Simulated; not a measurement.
## Metal on semiconductor: SiC/AlN/TiB2

Is SiC/AlN/TiB2 a contact for electrons or for holes? The semiconductor is SiC zinc blende(111), undoped, with its far face capped by hydrogen, and the metal is TiB2 AlB2(0001), with AlN zinc blende(111) between them (whole bilayers). After relaxation the nearest pair at the metal is B–Al at 2.63 Å, at a slant. The common net has a side of 3.097 Å, which strains the semiconductor by +0.0 %, the layer between by -0.5 % and the metal by +2.2 %, against typed lattice constants near PBE's. The first steps treat the bulk crystals alone.

Calculated with an electronic-structure code; PBE DFT, plane waves, PAW files, in the first sound run; inputs show where later runs differ.

**1. Starting point**

It takes space group F-43m (No. 216, cubic). Conventional cell: a = 4.380 Å, b = 4.380 Å, c = 4.380 Å, α = 90.00°, β = 90.00°, γ = 90.00°. Nearest to Si lie 4 C at 1.90 Å. Nearest to C lie 4 Si at 1.90 Å. Farther neighbours are not listed.

**2. Layer spacing of the electrode, 6 atoms, electrode SiC zinc blende(111)**

The electrode is held to the junction's net and relaxed along the normal; its spacing is used for the ideal lead layers.

The input, input.yaml:

```yaml
crystal:
  lattice:
    - [3.097, 0.0, 0.0]
    - [-1.5485, 2.6820806755, 0.0]
    - [0.0, 0.0, 7.5866014998]
  atoms:
    - { symbol: Si, position: [0.0, 0.0, 0.0] }
    - { symbol: C, position: [0.0, 0.0, 0.25] }
    - { symbol: Si, position: [0.3333333333, 0.6666666667, 0.3333333333] }
    - { symbol: C, position: [0.3333333333, 0.6666666667, 0.5833333333] }
    - { symbol: Si, position: [0.6666666667, 0.3333333333, 0.6666666667] }
    - { symbol: C, position: [0.6666666667, 0.3333333333, 0.9166666667] }
kpoints:
  mp_grid: { grid: [12, 12, 4] }
scf:
  occupations: { method: fermi_dirac, width: 0.1 }
  max_iter: 150
hamiltonian:
  xc: pbe
relax:
  f_tol: 0.01
  max_steps: 40
  cell: { fix: [a, b, angles] }
```

Launch:

```bash
$ dft run input.yaml --threads 4 --pin off --max-ram 16384MiB --backend cpu --events-out ev --progress --plain --runs-dir out
```

Numbers of over 12 decimals in the logs are rounded to 6 here.

The log of the run:

```text
Engine: dft, aarch64-unknown-linux-gnu
Pseudopotentials: kind: paw
Pseudopotential: Si, paw, valence charge 4, recommended cutoff 420 eV (normal), Si.paw
Pseudopotential: C, paw, valence charge 4, recommended cutoff 420 eV (normal), C.paw
Functional definition: PBE
  parameter kappa = 0.804
  parameter beta = 0.066725
  exchange = pbe_x(kappa = kappa, mu = beta*pi^2/3)
  correlation = pbe_c(beta = beta)
Crystal: 6 atoms, lattice volume = 63.017 Å³
Basis set: ecut = 420 eV, 1225 PW (Γ), exchange–correlation on 48×48×108 points (8 copies of the dense FFT grid, shifted against one another)
Bands: 18, of which v1, the nominal top of the filled ones, is band 12 counted from 1 (11 counted from 0)
Symmetry: 18 space group operations
Space group: R3m (ITA 160), of the structure as read, at distance tolerance 4.0e-5 Å
k-points: 69 of 576 (time reversal used)
Non-local potential: Si, projectors of the file, l = 0: 2, l = 1: 2, l = 2: 2
Non-local potential: C, projectors of the file, l = 0: 2, l = 1: 2, l = 2: 1
PAW form: soft (Blöchl's): semilocal exchange-correlation on the pseudo side does not see the compensation charge
PAW one-centre angular grid: Si, 110 points (default); XC on 64 Gauss nodes
PAW one-centre angular grid: C, 110 points (default); XC on 64 Gauss nodes
Initial density: superposition of atomic densities (neutral atoms: chi_scale 0, normalization atom), corrected by the library's trained network
Initial wavefunctions: pseudopotential atomic-orbital guess
Functional: x = pbe(κ = 0.804, μ = 0.219515), c = pbe(β = 0.066725)
SCF iter   1: F=—  HF=-2661.480583 eV  |F-HF|=—  |Δ(HF+E_count)|=         —  Δρ=2.38e-3  dr2=3.80e-3  ethr=1.77e-3  ⟨swp⟩=5.7  Hψ=7146  notcnv=0
preconditioner: auto → none  [insulator: Δε(μ)=1.348 eV  Ē_g=11.854 eV  σ=0.100 eV  W_gap=1.00  n_scr=4 (ndim 8)  ℏωp=22.9 eV  f_vac=0.000  D(μ)=0.00/eV (n_scr^D=0)  ε∞_Penn≈4.7]
SCF iter   2: F=—  HF=-2661.480514 eV  |F-HF|=—  |Δ(HF+E_count)|=   6.86e-5  Δρ=5.54e-4  dr2=5.85e-5  ethr=1.58e-5  ⟨swp⟩=2.3  Hψ=2590  notcnv=0
SCF iter   3: F=—  HF=-2661.480679 eV  |F-HF|=—  |Δ(HF+E_count)|=   1.65e-4  Δρ=2.58e-4  dr2=1.20e-5  ethr=2.44e-7  ⟨swp⟩=2.8  Hψ=1980  notcnv=0
iter 4 did not close the SCF: its close was put off for the readings that it lacked (scf_convergence_deferred on its scf_iter line)
SCF iter   4: F=-2661.480725 eV  HF=-2661.480725 eV  |F-HF|=1.88e-7  |Δ(HF+E_count)|=   4.61e-5  Δρ=1.36e-5  dr2=5.17e-8  ethr=5.01e-8  ⟨swp⟩=2.0  Hψ=1946  notcnv=0
iter 5 did not close the SCF: its close was put off for the readings that it lacked (scf_convergence_deferred on its scf_iter line)
SCF iter   5: F=-2661.480725 eV  HF=-2661.480725 eV  |F-HF|=7.41e-10  |Δ(HF+E_count)|=   2.12e-7  Δρ=1.49e-6  dr2=9.24e-10  ethr=2.16e-10  ⟨swp⟩=2.0  Hψ=1968  notcnv=0
SCF iter   6: F=-2661.480725 eV  HF=-2661.480725 eV  |F-HF|=3.09e-11  |Δ(HF+E_count)|=  8.72e-10  Δρ=2.40e-7  dr2=2.16e-11  ethr=3.85e-12  ⟨swp⟩=1.4  Hψ=3467  notcnv=0
SCF 1 converged in 6 iterations: F = -2661.480725 eV  dr2 = 2.16e-11
  greatest PAW one-centre occupation: 0.643 electrons in one spin orbital (limit 2), on the C atom at site 5 (counted from 0), in its partial waves of l = 0
relax step   1: F+E_penalty+E_count = -2661.48072521 eV  Δ(F+E_penalty+E_count) = +0.000e0 eV  max|allowed force component| = 6.019e-4 eV/Å  Δτ_max = 0.0000 Å  P = -0.028 GPa  Ω = 63.017 Å³  fix = [a, b, alpha, beta, gamma]  reactions: a -0.015, b -0.015 GPa  (6 SCF iters, dr2 threshold 1.00e-7 eV, accepted)
Crystal: 6 atoms, lattice volume = 63.013 Å³
Initial density: handed on by an earlier stage of this run
Initial wavefunctions: those handed on with the density
iter 1 solved again at ethr=1.37e-9 eV; its pass at ethr=3.10e-3 eV (dr2=3.29e-7 eV) is discarded
SCF iter   1: F=—  HF=-2661.480711 eV  |F-HF|=—  |Δ(HF+E_count)|=         —  Δρ=2.20e-5  dr2=3.34e-7  ethr=1.37e-9  ⟨swp⟩=2.7  Hψ=6870  notcnv=0
preconditioner: auto → none  [insulator: Δε(μ)=1.373 eV  Ē_g=11.864 eV  σ=0.100 eV  W_gap=1.00  n_scr=4 (ndim 8)  ℏωp=22.9 eV  f_vac=0.000  D(μ)=0.00/eV (n_scr^D=0)  ε∞_Penn≈4.7]
SCF iter   2: F=—  HF=-2661.480735 eV  |F-HF|=—  |Δ(HF+E_count)|=   2.39e-5  Δρ=5.92e-6  dr2=1.72e-8  ethr=1.37e-9  ⟨swp⟩=2.0  Hψ=2070  notcnv=0
iter 3 did not close the SCF: its close was put off for the readings that it lacked (scf_convergence_deferred on its scf_iter line)
SCF iter   3: F=-2661.480735 eV  HF=-2661.480735 eV  |F-HF|=8.64e-11  |Δ(HF+E_count)|=   4.45e-9  Δρ=1.91e-6  dr2=1.30e-9  ethr=7.19e-11  ⟨swp⟩=2.1  Hψ=2054  notcnv=0
iter 4 did not close the SCF: its close was put off for the readings that it lacked (scf_convergence_deferred on its scf_iter line)
SCF iter   4: F=-2661.480735 eV  HF=-2661.480735 eV  |F-HF|=1.64e-11  |Δ(HF+E_count)|=  2.50e-11  Δρ=3.09e-7  dr2=2.37e-11  ethr=5.40e-12  ⟨swp⟩=2.0  Hψ=2072  notcnv=0
iter 5 did not close the SCF: its close was put off for the readings that it lacked (scf_convergence_deferred on its scf_iter line)
SCF iter   5: F=-2661.480735 eV  HF=-2661.480735 eV  |F-HF|=9.09e-13  |Δ(HF+E_count)|=  1.86e-11  Δρ=2.91e-8  dr2=3.26e-13  ethr=1.00e-12  ⟨swp⟩=1.0  Hψ=1242  notcnv=0
iter 6 did not close the SCF: its close was put off for the readings that it lacked (scf_convergence_deferred on its scf_iter line)
SCF iter   6: F=-2661.480735 eV  HF=-2661.480735 eV  |F-HF|=4.55e-13  |Δ(HF+E_count)|=  4.55e-13  Δρ=5.73e-9  dr2=1.10e-14  ethr=1.00e-12  ⟨swp⟩=1.0  Hψ=1242  notcnv=0
SCF iter   7: F=-2661.480735 eV  HF=-2661.480735 eV  |F-HF|=0.00e0  |Δ(HF+E_count)|=  1.36e-12  Δρ=1.24e-9  dr2=7.56e-16  ethr=1.00e-12  ⟨swp⟩=1.0  Hψ=2760  notcnv=0
SCF 2 converged in 7 iterations: F = -2661.480735 eV  dr2 = 7.56e-16
relax step   2: F+E_penalty+E_count = -2661.48073472 eV  Δ(F+E_penalty+E_count) = -9.504e-6 eV  max|allowed force component| = 1.022e-3 eV/Å  Δτ_max = 0.0000 Å  P = -0.011 GPa  Ω = 63.013 Å³  energy of the carried Pulay correction = +8.637e-6 eV  fix = [a, b, alpha, beta, gamma]  reactions: a -0.010, b -0.010 GPa  (7 SCF iters, dr2 threshold 7.10e-9 eV, accepted)
Initial wavefunctions: pseudopotential atomic-orbital guess (no wavefunctions were taken with the density)
iter 1 solved again at ethr=7.88e-8 eV; its pass at ethr=3.10e-3 eV (dr2=1.89e-5 eV) is discarded
SCF iter   1: F=—  HF=-2661.480711 eV  |F-HF|=—  |Δ(HF+E_count)|=         —  Δρ=4.10e-6  dr2=4.73e-9  ethr=7.88e-8  ⟨swp⟩=3.0  Hψ=10492  notcnv=0
eigensolver tolerance schedule: the retry pair's looser diagonalisation over-reported the residual by 3996.91 of it (diagonalisation noise at 0.11 of the residual, at the tolerance the schedule requests for it); recorded, not acted on — ethr = c·dr2/N_el stays at c = 1.0e-1
SCF iter   2: F=—  HF=-2661.480735 eV  |F-HF|=—  |Δ(HF+E_count)|=   2.40e-5  Δρ=2.24e-6  dr2=1.79e-9  ethr=1.97e-11  ⟨swp⟩=3.0  Hψ=2815  notcnv=0
SCF iter   3: F=—  HF=-2661.480735 eV  |F-HF|=—  |Δ(HF+E_count)|=  2.13e-10  Δρ=1.44e-6  dr2=6.54e-10  ethr=7.44e-12  ⟨swp⟩=1.0  Hψ=1242  notcnv=0
SCF iter   4: F=—  HF=-2661.480735 eV  |F-HF|=—  |Δ(HF+E_count)|=  4.27e-11  Δρ=9.20e-7  dr2=2.44e-10  ethr=2.73e-12  ⟨swp⟩=1.0  Hψ=1242  notcnv=0
SCF iter   5: F=—  HF=-2661.480735 eV  |F-HF|=—  |Δ(HF+E_count)|=  1.82e-12  Δρ=7.00e-7  dr2=1.37e-10  ethr=1.02e-12  ⟨swp⟩=1.0  Hψ=1242  notcnv=0
SCF iter   6: F=—  HF=-2661.480735 eV  |F-HF|=—  |Δ(HF+E_count)|=  9.09e-13  Δρ=5.39e-7  dr2=8.16e-11  ethr=1.00e-12  ⟨swp⟩=1.0  Hψ=1242  notcnv=0
iter 7 did not close the SCF: its close was put off for the readings that it lacked (scf_convergence_deferred on its scf_iter line)
SCF iter   7: F=-2661.480735 eV  HF=-2661.480735 eV  |F-HF|=1.82e-12  |Δ(HF+E_count)|=  9.09e-13  Δρ=2.86e-7  dr2=2.31e-11  ethr=1.00e-12  ⟨swp⟩=1.0  Hψ=1242  notcnv=0
iter 8 did not close the SCF: its close was put off for the readings that it lacked (scf_convergence_deferred on its scf_iter line)
SCF iter   8: F=-2661.480735 eV  HF=-2661.480735 eV  |F-HF|=4.55e-13  |Δ(HF+E_count)|=  9.09e-13  Δρ=1.04e-7  dr2=3.04e-12  ethr=1.00e-12  ⟨swp⟩=1.0  Hψ=1242  notcnv=0
iter 9 did not close the SCF: its close was put off for the readings that it lacked (scf_convergence_deferred on its scf_iter line)
SCF iter   9: F=-2661.480735 eV  HF=-2661.480735 eV  |F-HF|=4.55e-13  |Δ(HF+E_count)|=  9.09e-13  Δρ=3.64e-8  dr2=3.63e-13  ethr=1.00e-12  ⟨swp⟩=1.0  Hψ=1242  notcnv=0
iter 10 did not close the SCF: its close was put off for the readings that it lacked (scf_convergence_deferred on its scf_iter line)
SCF iter  10: F=-2661.480735 eV  HF=-2661.480735 eV  |F-HF|=1.36e-12  |Δ(HF+E_count)|=  4.55e-13  Δρ=3.81e-10  dr2=8.67e-17  ethr=1.00e-12  ⟨swp⟩=1.0  Hψ=1242  notcnv=0
SCF iter  11: F=-2661.480735 eV  HF=-2661.480735 eV  |F-HF|=9.09e-13  |Δ(HF+E_count)|=  9.09e-13  Δρ=4.02e-10  dr2=8.26e-17  ethr=1.00e-12  ⟨swp⟩=1.0  Hψ=2766  notcnv=0
SCF 3 converged in 11 iterations: F = -2661.480735 eV  dr2 = 8.26e-17
relax step   3: F+E_penalty+E_count = -2661.48073472 eV  Δ(F+E_penalty+E_count) = +2.274e-12 eV  max|allowed force component| = 1.022e-3 eV/Å  Δτ_max = 0.0000 Å  P = -0.012 GPa  Ω = 63.013 Å³  fix = [a, b, alpha, beta, gamma]  reactions: a -0.011, b -0.011 GPa  stress off target by 1.37e-2 GPa on what of the cell is left free  SCF on the basis re-selected at this cell (its energy is not comparable with the rows above)  (11 SCF iters)
basis re-selected at this cell: Δ(F+E_penalty+E_count) = +2.274e-12 eV, ΔP = -0.000 GPa vs the last step (what re-selecting the basis moved, of the pressure what is left beyond the Pulay correction that the steps carried, after the strain that the cell walked since its last selection, with what the two solves' SCF thresholds leave and, on support functions, any second-order correction that the steps lacked; it is no  [...]
SCF converged after 11 iterations
Free energy (F): -2661.480735 eV
Harris-Foulkes:  -2661.480735 eV  (|F-HF|=9.09e-13)
Internal energy: -2661.480680 eV  (E = F + TS)
E sigma→0 (E₀):  -2661.480708 eV
Entropy (-TS):   -0.000054 eV (-0.009 meV/atom)
Fermi energy:    10.071551 eV
--- Per-component energies (eV) ---
  E_band       = 82.509951
  E_kinetic    = 404.742827
  E_local      = -315.956988  (includes V_loc(G=0)·N_el)
  E_nonlocal   = 154.990211
  E_hartree    = 96.611039
  E_xc         = -315.708293
  E_vxc        = -327.066085  (∫ρ·V_xc dr)
  E_paw        = -1836.062422  (= ΣΔE_a)
  E_vpaw       = -27.422126  (= ΣTr[D̂ρ^β])
  E_aug_tail   = 0.000034  (compensation charges beyond the density's cutoff)
  E_ewald      = -850.097088
  E_smearing   = -0.000054  (= −TS)
  E_closure    = 0.000000  (closes the sum)
  Σ components = -2661.480735   (vs F -2661.480735, Δ=0.00e0)
--- Forces (eV/Å), atoms counted from 1 ---
  atom   1  Si    -0.00000000     0.00000000     0.00102225
  atom   2  C      0.00000000    -0.00000000    -0.00102214
  atom   3  Si    -0.00000000     0.00000000     0.00102225
  atom   4  C      0.00000000    -0.00000000    -0.00102214
  atom   5  Si    -0.00000000     0.00000000     0.00102225
  atom   6  C      0.00000000    -0.00000000    -0.00102214
  max |Σ_I F_I| component: 3.54e-7 eV/Å
--- Stress (GPa, compression-positive) ---
       -0.010601       0.000000      -0.000000
        0.000000      -0.010601      -0.000000
       -0.000000      -0.000000      -0.013740
  P = ⅓ Tr σ = -0.0116 GPa (-0.116 kbar)
--- Relaxed structure (2 steps of the walk, 2 accepted, 1 SCFs on fresh bases) ---
  F+E_penalty+E_count = -2661.48073472 eV   max|allowed force component| = 1.022e-3 eV/Å   (the final SCF, on the basis selected at the relaxed cell)
  cell:  # Å, volume = 63.0125 Å³
    - [3.097000, 0, 0]
    - [-1.548500, 2.682081, 0]
    - [0, 0, 7.586017]
  atoms:
    - { symbol: Si, position: [0, 0, -3.873759538431512e-6] }
    - { symbol: C, position: [0, 0, 0.250004] }
    - { symbol: Si, position: [0.333333, 0.666667, 0.333329] }
    - { symbol: C, position: [0.333333, 0.666667, 0.583337] }
    - { symbol: Si, position: [0.666667, 0.333333, 0.666663] }
    - { symbol: C, position: [0.666667, 0.333333, 0.916671] }
```

Run time: 6.4 s. Hardware: 4 threads of Arm Neoverse V1, shared host; peak memory 0.43 GiB; 24 s of CPU time.

Little changed from the start: no atom moved by 0.005 Å and no cell edge by 0.1 %.

This step gave:

```yaml
free_energy: -2661.4807 eV
fermi_energy: 10.07 eV
pressure: -0.01165 GPa
```

**3. The strained electrode, 3 atoms, electrode TiB2 AlB2(0001)**

System of this step: TiB2. The structure is hexagonal, space group P6/mmm (No. 191). The conventional cell has a = 3.097 Å, b = 3.097 Å, c = 3.180 Å, α = 90.00°, β = 90.00°, γ = 120.00°. Nearest to Ti lie 12 B at 2.39 Å. Nearest to B lie 3 B at 1.79 Å and 6 Ti at 2.39 Å. Farther neighbours are not listed.

The electrode is held to the junction's net and relaxed along the normal; its spacing is used for the ideal lead layers.

input.yaml, the sections that differ from step 2:

```yaml
crystal:
  lattice:
    - [3.097, 0.0, 0.0]
    - [-1.5485, 2.6820806755, 0.0]
    - [0.0, 0.0, 3.1800042904]
  atoms:
    - { symbol: Ti, position: [0.0, 0.0, 0.0] }
    - { symbol: B, position: [0.3333333333, 0.6666666667, 0.5] }
    - { symbol: B, position: [0.6666666667, 0.3333333333, 0.5] }
kpoints:
  mp_grid: { grid: [12, 12, 10] }
# scf, hamiltonian, relax: as in step 2
```

The log of the run:

```text
[...]
Crystal: 3 atoms, lattice volume = 26.414 Å³
Basis set: ecut = 420 eV, 527 PW (Γ), exchange–correlation on 48×48×48 points (8 copies of the dense FFT grid, shifted against one another)
Bands: 13, of which v1, the nominal top of the filled ones, is band 9 counted from 1 (8 counted from 0)
Symmetry: 24 space group operations
[...]
k-points: 114 of 1440
[...]
SCF iter   1: F=—  HF=-2814.653807 eV  |F-HF|=—  |Δ(HF+E_count)|=         —  Δρ=3.23e-3  dr2=2.31e-3  ethr=1.77e-3  ⟨swp⟩=4.4  Hψ=7238  notcnv=0
[...]
SCF iter   6: F=-2814.653053 eV  HF=-2814.653053 eV  |F-HF|=1.50e-11  |Δ(HF+E_count)|=  4.91e-11  Δρ=4.37e-7  dr2=4.33e-11  ethr=5.88e-12  ⟨swp⟩=1.1  Hψ=4374  notcnv=0
SCF 1 converged in 6 iterations: F = -2814.653053 eV  dr2 = 4.33e-11
[...]
relax step   1: F+E_penalty+E_count = -2814.65305295 eV  Δ(F+E_penalty+E_count) = +0.000e0 eV  max|allowed force component| = 1.110e-16 eV/Å  Δτ_max = 0.0000 Å  P = -7.940 GPa  Ω = 26.414 Å³  fix = [a, b, alpha, beta, gamma]  reactions: a -12.831, b -12.831 GPa  (6 SCF iters, dr2 threshold 1.00e-7 eV, accepted)
Crystal: 3 atoms, lattice volume = 26.536 Å³
[...]
SCF iter   6: F=-2814.653548 eV  HF=-2814.653548 eV  |F-HF|=0.00e0  |Δ(HF+E_count)|=  2.73e-12  Δρ=8.47e-8  dr2=1.42e-12  ethr=1.00e-12  ⟨swp⟩=1.0  Hψ=3619  notcnv=0
SCF 2 converged in 6 iterations: F = -2814.653548 eV  dr2 = 1.42e-12
relax step   2: F+E_penalty+E_count = -2814.65354829 eV  Δ(F+E_penalty+E_count) = -4.953e-4 eV  max|allowed force component| = 3.516e-16 eV/Å  Δτ_max = 0.0000 Å  P = -8.854 GPa  Ω = 26.536 Å³  energy of the carried Pulay correction = -1.520e-4 eV  fix = [a, b, alpha, beta, gamma]  reactions: a -13.217, b -13.217 GPa  (6 SCF iters, dr2 threshold 3.00e-7 eV, accepted)
Crystal: 3 atoms, lattice volume = 26.528 Å³
[...]
SCF iter   7: F=-2814.653562 eV  HF=-2814.653562 eV  |F-HF|=9.09e-13  |Δ(HF+E_count)|=  1.36e-12  Δρ=6.36e-10  dr2=9.24e-17  ethr=1.00e-12  ⟨swp⟩=1.0  Hψ=3420  notcnv=0
SCF 3 converged in 7 iterations: F = -2814.653562 eV  dr2 = 9.24e-17
relax step   3: F+E_penalty+E_count = -2814.65356154 eV  Δ(F+E_penalty+E_count) = -1.325e-5 eV  max|allowed force component| = 3.562e-16 eV/Å  Δτ_max = 0.0000 Å  P = -8.795 GPa  Ω = 26.528 Å³  energy of the carried Pulay correction = -1.420e-4 eV  fix = [a, b, alpha, beta, gamma]  reactions: a -13.192, b -13.192 GPa  (7 SCF iters, dr2 threshold 4.21e-8 eV, accepted)
[...]
SCF iter   7: F=-2814.653713 eV  HF=-2814.653713 eV  |F-HF|=4.55e-13  |Δ(HF+E_count)|=  4.55e-13  Δρ=1.20e-9  dr2=2.02e-16  ethr=1.00e-12  ⟨swp⟩=1.4  Hψ=3497  notcnv=0
SCF 4 converged in 7 iterations: F = -2814.653713 eV  dr2 = 2.02e-16
relax step   4: F+E_penalty+E_count = -2814.65371326 eV  Δ(F+E_penalty+E_count) = -1.517e-4 eV  max|allowed force component| = 3.562e-16 eV/Å  Δτ_max = 0.0000 Å  P = -8.788 GPa  Ω = 26.528 Å³  fix = [a, b, alpha, beta, gamma]  reactions: a -13.188, b -13.188 GPa  stress off target by 1.10e-2 GPa on what of the cell is left free  SCF on the basis re-selected at this cell (its energy is not comparable with the rows above)  (7 SCF iters)
basis re-selected at this cell: Δ(F+E_penalty+E_count) = -1.517e-4 eV, ΔP = +0.007 GPa vs the last step (what re-selecting the basis moved, of the pressure what is left beyond the Pulay correction that the steps carried, after the strain that the cell walked since its last selection, with what the two solves' SCF thresholds leave and, on support functions, any second-order correction that the steps lacked; it is no m [...]
SCF converged after 7 iterations
Free energy (F): -2814.653713 eV
[...]
Internal energy: -2814.640394 eV  (E = F + TS)
E sigma→0 (E₀):  -2814.647053 eV
Entropy (-TS):   -0.013320 eV (-4.440 meV/atom)
Fermi energy:    14.639261 eV
[...]
--- Stress (GPa, compression-positive) ---
      -13.187956      -0.000000      -0.000000
       -0.000000     -13.187956      -0.000000
       -0.000000      -0.000000       0.010956
  P = ⅓ Tr σ = -8.7883 GPa (-87.883 kbar)
--- Relaxed structure (3 steps of the walk, 3 accepted, 1 SCFs on fresh bases) ---
[...]
cell:  # Å, volume = 26.5280 Å³
    - [3.097000, 0, 0]
    - [-1.548500, 2.682081, 0]
    - [0, 0, 3.193683]
  atoms:
    - { symbol: Ti, position: [0, 0, 0.0] }
    - { symbol: B, position: [0.333333, 0.666667, 0.5] }
    - { symbol: B, position: [0.666667, 0.333333, 0.5] }
```

Wall time 2.8 s (4 threads); peak memory 0.35 GiB; 9.8 s of CPU time.

Step by step:

| step | energy less that of the first step (eV) | largest force component (eV/Å) | pressure (GPa) | volume (Å³) |
| --- | --- | --- | --- | --- |
| 1 | 0.0000 | 0.0000 | -7.94 | 26.41 |
| 2 | -0.0005 | 0.0000 | -8.85 | 26.54 |
| 3 | -0.0005 | 0.0000 | -8.80 | 26.53 |
| 4* | -0.0007 | 0.0000 | -8.79 | 26.53 |

Relaxation steps marked * repeat the geometry before them on a plane-wave basis chosen anew for their cell, so energy and pressure can jump there.

Forces are held to the 24 operations that the run works with; a distortion that breaks them can't arise in this run.

| conventional cell, symmetrised | before | after | change |
| --- | --- | --- | --- |
| a (Å) | 3.097 | 3.097 | -0.0 % |
| b (Å) | 3.097 | 3.097 | -0.0 % |
| c (Å) | 3.180 | 3.194 | +0.4 % |
| volume (Å³/atom) | 8.80 | 8.84 | +0.4 % |

The relaxed structure:

```
Ti B
1.0
     3.09700    0.00000    0.00000
    -1.54850    2.68208    0.00000
     0.00000    0.00000    3.19368
Ti B
1 2
Direct
  0.00000 0.00000 0.00000
  0.33333 0.66667 0.50000
  0.66667 0.33333 0.50000
```

This step gave:

```
free energy  : -2814.6537 eV
Fermi energy : 14.64 eV
pressure     : -8.788 GPa
```

[end of part 1 of 5]

[Logs are printed without paths, hosts, clocks, repeated set-up lines and the standing remarks that a program may print on its own settings, such as how far it seeks lower states.]

[Hosts, paths, dates, database ids (printed as entryN), source tags and the programs' standing remarks are cut or masked in the printed files.]
